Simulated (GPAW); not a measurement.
Computed results, one entry a study.

```xyz
5
Lattice="2.864 0.000 0.000 0.000 2.864 0.000 0.000 0.000 23.937" Properties=species:S:1:pos:R:3 subject="Mg/Al(100): work function by functional and basis" method="GPAW, PAW setups; slab in vacuum (and 2 further levels or steps)" program="GPAW 26.7.0" settings_of_one_run="mode pw, cutoff 400 eV, PBE, k mesh (11, 11), fermi-dirac smearing, smearing width 0.1 eV, nbands 200, dipole on, probe 5.8 Å" cost="9 runs, 23 min in all on 1 thread of Arm Neoverse V1, shared host (the runs of this entry)" notes="The in-plane lattice was kept as typed, which isn’t the functional’s own and leaves some strain; spin-orbit coupling and temperature are left out." work_function_upper_and_lower_face="3.835 and 4.302 eV" dipole_along_the_normal="0.0212 e Å"
Al    1.432    1.432    8.000
Al    0.000    0.000   10.025
Al    1.432    1.432   12.068
Al    0.000    0.000   14.145
Mg    1.432    1.432   16.376
```

[Logs are printed without paths, hosts, clocks, repeated set-up lines and the standing remarks that a program may print on its own settings, such as how far it seeks lower states.]

[Hosts, paths, dates, database ids (printed as entryN), source tags and the programs' standing remarks are cut or masked in the printed files.]
